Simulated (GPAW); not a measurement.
Computed results, one entry a study.

### Cl/W(110): work function by functional and basis

The cell holds 5 atoms: 4 W and 1 Cl. Its edges and angles: a = 2.737 Å, b = 2.737 Å, c = 26.981 Å, α = 90.0°, β = 90.0°, γ = 70.5°. Vacuum lies along c.

```xyz
5
Lattice="2.2345 -1.5800 0.0000 2.2345 1.5800 0.0000 0.0000 0.0000 26.9810" Properties=species:S:1:pos:R:3
W     0.0000    0.0000    9.0000
W     2.2345    0.0000   11.2345
W     0.0000    0.0000   13.4893
W     2.2345    0.0000   15.7300
Cl    0.0000    0.0000   17.7240
```

```yaml
method: GPAW, PAW setups; slab in vacuum (and 2 further levels or steps)
program: GPAW 26.7.0
settings_of_one_run: mode pw, cutoff 400 eV, PBE, k mesh (12, 12), fermi-dirac smearing, smearing width 0.1 eV, nbands 160, dipole on, probe 6.8 Å
cost: 9 runs, 1.9 h in all on 1 thread of Arm Neoverse V2, shared host (the runs of this entry)
notes: The in-plane lattice was kept as typed, which isn’t the functional’s own and leaves some strain; spin-orbit coupling and temperature are left out.
work_function_upper_and_lower_face: 4.541 and 4.883 eV
dipole_along_the_normal: 0.0135 e Å
```

With plane waves and PBE the work function is 4.54 eV on the upper face and 4.88 eV on the lower. The two faces differ by 0.34 eV, the step that the slab's dipole makes (e p/(ε0 A) gives 0.35 eV), so the dipole layer is needed.

[Logs are printed without paths, hosts, clocks, repeated set-up lines and the standing remarks that a program may print on its own settings, such as how far it seeks lower states.]

[Hosts, paths, dates, database ids (printed as entryN), source tags and the programs' standing remarks are cut or masked in the printed files.]
